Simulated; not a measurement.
# Ba5Sr3Si8 (Sr on 38 % of the Ba sites, one arrangement): which shell does photoemission see at 21.2 and 100 eV? (PBE)

The valence band of Ba5Sr3Si8 (Sr on 38 % of the Ba sites, one arrangement) mixes several shells. Work out by hand which one leads the spectrum's area at each photon energy.

Filled states come from the projected DOS of the program (PBE, plane waves); cross sections σ and asymmetry parameters β are those of free atoms in a Dirac–Hartree–Slater calculation. A shell's area is states × σ × angular factor, which is 1 + β·P₂(cos θ) for linear light, with θ = 0° from the polarisation and P₂ = 1.000. A star marks states left over by the projection.

**At 21.2 eV** (states counted from 11.2 eV below the zero; other shells add 0.56 to the products' sum of 27.4):

| shell | filled states a cell | cross section (Mb an electron) | β | angular factor | product | share by hand (%) | share in the simulated spectrum (%) |
| --- | --- | --- | --- | --- | --- | --- | --- |
| Sr 4p | 0.00 | 0 | 0.00 | 1.00 | 0 | 0 | 0 |
| Si 3s | 11.72 | 0.129 | 2.00 | 3.00 | 4.53 | 17 | 16 |
| Si 3p | 27.39 | 0.148 | 0.75 | 1.75 | 7.07 | 26 | 26 |
| Sr 4d* | 1.31 | 2.5 | 0.74 | 1.74 | 5.68 | 21 | 21 |
| Ba 5d* | 2.18 | 2.43 | 0.80 | 1.80 | 9.54 | 35 | 35 |

**At 100 eV** (states counted from 29.8 eV below the zero; other shells add 3.1 to the products' sum of 12):

```
 shell  filled states a cell  cross section (Mb an electron)      β  angular factor  product  share by hand (%)  share in the simulated spectrum (%)
 Sr 4p                 17.70                          0.0561   0.00            1.00    0.994                  8                                    8
 Si 3s                 12.06                          0.0756   2.00            3.00     2.73                 23                                   23
 Si 3p                 28.54                          0.0705   1.54            2.54     5.11                 43                                   44
Sr 4d*                  1.31                          0.0225  -0.19            0.81   0.0239                  0                                    0
Ba 5d*                  2.18                         0.00796   0.61            1.61   0.0279                  0                                    0
```

Ba 5d* leads at 21.2 eV and Si 3p at 100 eV. Between the two energies σ of Ba 5d* changes by a factor 0.0033 and that of Si 3p by 0.48, so their ratio moves 146-fold in favour of the second. The simulated spectrum uses the same rule on the energy-resolved DOS, so the two share columns agree within a few points.

Only crystals where the two columns agree within 4 points and the lead is clear are worked in this form. Free-atom cross sections ignore the solid's final states, no escape depth or background enters, and the count of states a shell hangs on the projection.

Measured cost of the runs behind these results (PBE, Ba5Sr3Si8, 16 atoms, k-mesh 6×4×4, cutoff 420 eV), all on 4 threads of Intel Xeon Platinum 8375C at 2.90GHz (Ice Lake), shared host:

| run | wall time |
| --- | --- |
| relaxation of atoms | 67 s |
| SCF, states at listed k-points, fields at the nuclei and DOS | 93 s |

[Logs are printed without paths, hosts, clocks, repeated set-up lines and the standing remarks that a program may print on its own settings, such as how far it seeks lower states.]
